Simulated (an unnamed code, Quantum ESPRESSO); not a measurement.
# 1T-PbI2, 1 layer: response to a perpendicular field, part 2 of 6

Wanted: polarisability and gap of 1T-PbI2, 1 layer against a perpendicular field.

Quantum ESPRESSO 7.5; plane-wave DFT, vdW-DF-cx, GBRV ultrasoft pseudopotentials made under PBE; geometry and cross-check by the unnamed code with PAW datasets.

So far: Set-up; Geometry from the unnamed code.

## Step 3: Self-consistent run: no field

The zero-field run is the reference. tefield and dipfield are on already, so that all runs share k-points and boundary.

Level of this step: plane-wave DFT, vdW-DF-cx, GBRV ultrasoft pseudopotentials made under PBE (Quantum ESPRESSO 7.5). input_dft overrides the functional of the files.

The input, f0.in:

```
&control
  prefix = 'f0'
  outdir = './out'
  pseudo_dir = './pseudo'
  calculation = 'scf'
  tprnfor = .true.
  tefield = .true.
  dipfield = .true.
/
&system
  ibrav = 0
  nat = 3
  ntyp = 2
  ecutwfc = 40
  ecutrho = 200
  input_dft = 'vdw-df-cx'
  occupations = 'smearing'
  smearing = 'fd'
  degauss = 0.004
  edir = 3
  emaxpos = 0.97
  eopreg = 0.04
  eamp = 0.0
/
&electrons
  conv_thr = 1e-09
  mixing_beta = 0.4
  electron_maxstep = 120
  mixing_mode = 'plain'
/
ATOMIC_SPECIES
  I   126.9045  i_pbe_v1.uspp.F.UPF
  Pb  207.2000  pb_pbe_v1.uspp.F.UPF
CELL_PARAMETERS angstrom
  4.67125148790437 0.00000000000000 -0.00000000000000
  -2.33562574395218 4.04542245599104 -0.00000000000000
  -0.00000000000000 -0.00000000000000 18.78885438200000
ATOMIC_POSITIONS crystal
  I   0.666666666667 0.333333333333 0.400933274493
  Pb  -0.000000000000 -0.000000000000 0.499999915639
  I   0.333333333333 0.666666666667 0.599066809869
K_POINTS automatic
  6 6 1 0 0 0
```

The run is started by

```sh
$ OMP_NUM_THREADS=1 mpirun -n 4 pw.x -nk 2 -in f0.in > f0.out
```

Output:

```text
Program PWSCF v.7.5 starts
[citation notice left out]

     Parallel version (MPI & OpenMP), running on       4 processor cores
     Number of MPI processes:                 4
     Threads/MPI process:                     1

     MPI processes distributed on     1 nodes
[...]
Current dimensions of program PWSCF are:
     Max number of different atomic species (ntypx) = 10
     Max number of k-points (npk) =  40000
     Max angular momentum in pseudopotentials (lmaxx) =  4
     Presently no symmetry can be used with electric field

     IMPORTANT: XC functional enforced from input :
     Exchange-correlation= VDW-DF-CX
                           (   1   4  27   0   1   0   0)
     Any further DFT definition will be discarded
     Please, verify this is what you really want

     K-points division:     npool     =       2
     R & G space division:  proc/nbgrp/npool/nimage =       2
     Subspace diagonalization in iterative solution of the eigenvalue problem:
     a serial algorithm will be used

     Parallelization info
     --------------------
     sticks:   dense  smooth     PW     G-vecs:    dense   smooth      PW
     Min         534     423    131                57250    40899    7017
     Max         535     424    134                57269    40922    7018
     Sum        1069     847    265               114519    81821   14035

     Using Slab Decomposition

     bravais-lattice index     =            0
     lattice parameter (alat)  =       8.8274  a.u.
     unit-cell volume          =    2396.0398 (a.u.)^3
     number of atoms/cell      =            3
     number of atomic types    =            2
     number of electrons       =        28.00
     number of Kohn-Sham states=           18
     kinetic-energy cutoff     =      40.0000  Ry
     charge density cutoff     =     200.0000  Ry
     scf convergence threshold =      1.0E-09
     mixing beta               =       0.4000
     number of iterations used =            8  plain     mixing
     Exchange-correlation= VDW-DF-CX
                           (   1   4  27   0   1   0   0)

     celldm(1)=   8.827386  celldm(2)=   0.000000  celldm(3)=   0.000000
     celldm(4)=   0.000000  celldm(5)=   0.000000  celldm(6)=   0.000000

     crystal axes: (cart. coord. in units of alat)
               a(1) = (   1.000000   0.000000  -0.000000 )
               a(2) = (  -0.500000   0.866025  -0.000000 )
               a(3) = (  -0.000000  -0.000000   4.022231 )

     reciprocal axes: (cart. coord. in units 2 pi/alat)
               b(1) = (  1.000000  0.577350  0.000000 )
               b(2) = (  0.000000  1.154701  0.000000 )
               b(3) = (  0.000000  0.000000  0.248618 )

     PseudoPot. # 1 for I  read from file:
     ./pseudo/i_pbe_v1.uspp.F.UPF
     Pseudo is Ultrasoft + core correction, Zval =  7.0
     Generated by new atomic code, or converted to UPF format
     Using radial grid of  893 points,  6 beta functions with:
                l(1) =   0
                l(2) =   0
                l(3) =   1
                l(4) =   1
                l(5) =   2
                l(6) =   2
     Q(r) pseudized with  8 coefficients,  rinner =    1.500   1.500   1.500
                                                       1.500   1.500

     PseudoPot. # 2 for Pb read from file:
     ./pseudo/pb_pbe_v1.uspp.F.UPF
     Pseudo is Ultrasoft + core correction, Zval = 14.0
     Generated by new atomic code, or converted to UPF format
     Using radial grid of  899 points,  6 beta functions with:
                l(1) =   0
                l(2) =   0
                l(3) =   1
                l(4) =   1
                l(5) =   2
                l(6) =   2
     Q(r) pseudized with  6 coefficients,  rinner =    1.000   1.000   1.000
                                                       1.000   1.000

     atomic species   valence    mass     pseudopotential
     I                 7.00   126.90450     I ( 1.00)
     Pb               14.00   207.20000     Pb( 1.00)

     No symmetry found

   Cartesian axes

     site n.     atom                  positions (alat units)
         1        I      tau(   1) = (   0.5000000   0.2886751   1.6126464  )
         2        Pb     tau(   2) = (   0.0000000  -0.0000000   2.0111154  )
         3        I      tau(   3) = (  -0.0000000   0.5773503   2.4095853  )

     number of k points=    20  Fermi-Dirac smearing, width (Ry)=  0.0040
                       cart. coord. in units 2pi/alat
        k(    1) = (   0.0000000   0.0000000   0.0000000), wk =   0.0555556
        k(    2) = (   0.0000000   0.1924501   0.0000000), wk =   0.1111111
        k(    3) = (   0.0000000   0.3849002   0.0000000), wk =   0.1111111
        k(    4) = (   0.0000000  -0.5773503   0.0000000), wk =   0.0555556
        k(    5) = (   0.1666667   0.0962250   0.0000000), wk =   0.1111111
        k(    6) = (   0.1666667   0.2886751   0.0000000), wk =   0.1111111
        k(    7) = (   0.1666667   0.4811252   0.0000000), wk =   0.1111111
        k(    8) = (   0.1666667  -0.4811252   0.0000000), wk =   0.1111111
        k(    9) = (   0.1666667  -0.2886751   0.0000000), wk =   0.1111111
        k(   10) = (   0.1666667  -0.0962250   0.0000000), wk =   0.1111111
[...]
k(   20) = (  -0.5000000  -0.8660254   0.0000000), wk =   0.0555556

     Dense  grid:   114519 G-vectors     FFT dimensions: (  40,  40, 160)

     Smooth grid:    81821 G-vectors     FFT dimensions: (  36,  36, 144)

     Check: negative core charge=   -0.000004

     Initial potential from superposition of free atoms

     starting charge      27.9974, renormalised to      28.0000

     negative rho (up, down):  1.814E-02 0.000E+00

     %%%%%%%%%%%%%%%%%%%%%%%%%%%%%%%%%%%%%%%%%%%%%%%%%%%%%%%%%%%%%%%%%%%%%%%%
     %                                                                      %
     % You are using vdW-DF, which was implemented by the Thonhauser group. %
     % Please cite the following two papers that made this development      %
     % possible and the two reviews that describe the various versions:     %
     %                                                                      %
     %   T. Thonhauser et al., PRL 115, 136402 (2015).                      %
     %   T. Thonhauser et al., PRB 76, 125112 (2007).                       %
     %   K. Berland et al., Rep. Prog. Phys. 78, 066501 (2015).             %
[...]
ethr =  1.00E-02,  avg # of iterations =  6.1

     Threshold (ethr) on eigenvalues was too large:
     Diagonalizing with lowered threshold

     Davidson diagonalization with overlap
     ethr =  2.62E-04,  avg # of iterations =  2.1

     negative rho (up, down):  1.756E-02 0.000E+00

     Adding external electric field

     Computed dipole along edir(3) :
        Dipole                0.0000 Ry au,          0.0001 Debye
        Dipole field          0.0000 Ry au,

        Potential amp.       -0.0000 Ry
        Total length         34.0856 bohr

     total energy              =    -294.52688507 Ry
     estimated scf accuracy    <       0.07055842 Ry

     iteration #  2     ecut=    40.00 Ry     beta= 0.40
[...]
negative rho (up, down):  1.761E-02 0.000E+00

[...]
Dipole               -0.0002 Ry au,         -0.0005 Debye
[...]
total energy              =    -294.54232547 Ry
     estimated scf accuracy    <       0.01106656 Ry

     iteration #  3     ecut=    40.00 Ry     beta= 0.40
[...]
negative rho (up, down):  1.757E-02 0.000E+00

[...]
Dipole                0.0004 Ry au,          0.0010 Debye
[...]
total energy              =    -294.54448131 Ry
     estimated scf accuracy    <       0.00145171 Ry

     iteration #  4     ecut=    40.00 Ry     beta= 0.40
[...]
negative rho (up, down):  1.799E-02 0.000E+00

[...]
Dipole               -0.0016 Ry au,         -0.0042 Debye
[...]
total energy              =    -294.54498580 Ry
     estimated scf accuracy    <       0.00027035 Ry

     iteration #  5     ecut=    40.00 Ry     beta= 0.40
[...]
negative rho (up, down):  1.814E-02 0.000E+00

[...]
Dipole                0.0042 Ry au,          0.0107 Debye
[...]
total energy              =    -294.54501627 Ry
     estimated scf accuracy    <       0.00001883 Ry

     iteration #  6     ecut=    40.00 Ry     beta= 0.40
[...]
negative rho (up, down):  1.816E-02 0.000E+00

[...]
Dipole               -0.0002 Ry au,         -0.0005 Debye
[...]
total energy              =    -294.54502575 Ry
     estimated scf accuracy    <       0.00001984 Ry

     iteration #  7     ecut=    40.00 Ry     beta= 0.40
[...]
negative rho (up, down):  1.817E-02 0.000E+00

[...]
Dipole               -0.0001 Ry au,         -0.0003 Debye
[...]
total energy              =    -294.54502864 Ry
     estimated scf accuracy    <       0.00000047 Ry

     iteration #  8     ecut=    40.00 Ry     beta= 0.40
[...]
negative rho (up, down):  1.818E-02 0.000E+00

[...]
Dipole                0.0000 Ry au,          0.0000 Debye
[...]
total energy              =    -294.54502891 Ry
     estimated scf accuracy    <       0.00000012 Ry

     iteration #  9     ecut=    40.00 Ry     beta= 0.40
[...]
negative rho (up, down):  1.818E-02 0.000E+00

[...]
Dipole                0.0000 Ry au,          0.0000 Debye
[...]
total energy              =    -294.54502894 Ry
     estimated scf accuracy    <          8.6E-09 Ry

     iteration # 10     ecut=    40.00 Ry     beta= 0.40
[...]
negative rho (up, down):  1.818E-02 0.000E+00

[...]
Dipole                0.0000 Ry au,          0.0000 Debye
[...]
total energy              =    -294.54502894 Ry
     estimated scf accuracy    <          1.5E-09 Ry

     iteration # 11     ecut=    40.00 Ry     beta= 0.40
[...]
negative rho (up, down):  1.818E-02 0.000E+00

[...]
Dipole               -0.0000 Ry au,         -0.0001 Debye
[...]
End of self-consistent calculation

          k = 0.0000 0.0000 0.0000 ( 10145 PWs)   bands (ev):

   -18.9254 -18.9254 -18.9228 -18.9156 -18.9156 -14.6310 -14.1547  -9.5919
    -3.8685  -3.7366  -3.7366  -3.5059  -3.5059  -3.3885  -0.5085   0.4059
     0.4059   1.9113

          k = 0.0000 0.1925 0.0000 ( 10201 PWs)   bands (ev):

   -18.9327 -18.9235 -18.9207 -18.9164 -18.9140 -14.5300 -14.1039  -9.7051
    -4.4905  -4.0223  -4.0185  -3.7880  -3.4706  -3.0495  -0.0324   0.5232
     0.6357   2.2171

          k = 0.0000 0.3849 0.0000 ( 10246 PWs)   bands (ev):

   -18.9481 -18.9228 -18.9208 -18.9131 -18.9078 -14.2904 -14.0154  -9.9783
    -5.2752  -4.4690  -4.4009  -3.7067  -3.5356  -3.3051   0.1993   0.9611
     1.1948   2.9364

          k = 0.0000-0.5774 0.0000 ( 10240 PWs)   bands (ev):

   -18.9558 -18.9231 -18.9218 -18.9105 -18.9040 -14.1234 -14.0033 -10.1402
    -5.5845  -4.5553  -4.5515  -3.7100  -3.5814  -3.5148   0.2789   1.0621
     1.3039   2.9014

          k = 0.1667 0.0962 0.0000 ( 10201 PWs)   bands (ev):

   -18.9327 -18.9235 -18.9207 -18.9164 -18.9140 -14.5300 -14.1039  -9.7051
    -4.4905  -4.0223  -4.0185  -3.7880  -3.4706  -3.0495  -0.0324   0.5232
     0.6357   2.2177

          k = 0.1667 0.2887 0.0000 ( 10225 PWs)   bands (ev):

   -18.9416 -18.9252 -18.9180 -18.9171 -18.9095 -14.3581 -14.0332  -9.9012
    -4.9004  -4.7952  -4.1341  -3.7894  -3.6104  -3.0462   0.4478   0.6675
     1.0267   2.7243

[...]
the Fermi energy is    -1.7596 ev

!    total energy              =    -294.54502898 Ry
     estimated scf accuracy    <          5.6E-10 Ry
     smearing contrib. (-TS)   =      -0.00000000 Ry
     internal energy E=F+TS    =    -294.54502898 Ry

     The total energy is F=E-TS. E is the sum of the following terms:
     one-electron contribution =    -521.63530156 Ry
     hartree contribution      =     268.31620019 Ry
     xc contribution           =    -159.02136032 Ry
     ewald contribution        =     117.79543270 Ry
     electric field correction =       0.00000000 Ry

     convergence has been achieved in  11 iterations

     negative rho (up, down):  1.818E-02 0.000E+00

     Forces acting on atoms (cartesian axes, Ry/au):

     atom    1 type  1   force =     0.00000011   -0.00000011    0.00617606
     atom    2 type  2   force =    -0.00000017    0.00000027   -0.00001990
     atom    3 type  1   force =     0.00000006   -0.00000017   -0.00615617

     Total force =     0.008720     Total SCF correction =     0.000078

[...]
=------------------------------------------------------------------------------=
   JOB DONE.
=------------------------------------------------------------------------------=
[...]
[key lines of the parts left out:]
Dipole field         -0.0000 Ry au,
```

Hardware: 4 MPI ranks of Arm Neoverse V1, shared host.

Read from the output:

```
free energy                          : -4007.4893 eV
Fermi energy                         : -1.760 eV
dipole along the normal              : -2.08e-5 e·Å
valence top, on the run's zero       : -3.046 eV
conduction bottom, on the run's zero : -0.5085 eV
gap by band count                    : 2.538 eV
```

The run needed 11 iterations to bring the estimated error under 1e-09 Ry; the largest force on any atom, held or free, is 0.16 eV/Å.

## Step 4: Electrostatic potential

plot_num = 11 writes the bare and Hartree potential. It leaves out exchange and correlation, which fade slowly, so it flattens close to the surface.

The input, f0.pot.in:

```
&inputpp
  prefix = 'f0'
  outdir = './out'
  filplot = 'f0.pot.dat'
  plot_num = 11
/
```

The run is started by

```sh
$ OMP_NUM_THREADS=1 mpirun -n 4 pp.x -in f0.pot.in > f0.pot.out
```

This step gave:

- slope of the potential above: 8.85e-5 eV/Å
- upper vacuum line continued to the top atoms, over the valence top: 6.600 eV
- slope of the potential below: -5.47e-5 eV/Å
- lower vacuum line continued to the bottom atoms, over the valence top: 6.600 eV
- vacuum level at the upper face over the valence top of the mesh: 6.600 eV
- vacuum level at the lower face over the valence top of the mesh: 6.600 eV

The vacuum is flat to 0.1 meV/Å, so its level is well defined. Inside the slab the curve depends on the local part of the pseudopotentials; only the vacuum level has a meaning of its own.

[end of part 2 of 6]

[Logs are printed without paths, hosts, clocks, repeated set-up lines and the standing remarks that a program may print on its own settings, such as how far it seeks lower states.]

[Hosts, paths, dates, database ids (printed as entryN), source tags and the programs' standing remarks are cut or masked in the printed files.]

[Maps of the electrostatic potential energy from the unnamed code leave out the sawtooth potential of an applied field or a dipole correction, so their vacuum need not be flat; planar profiles and work functions include it.]
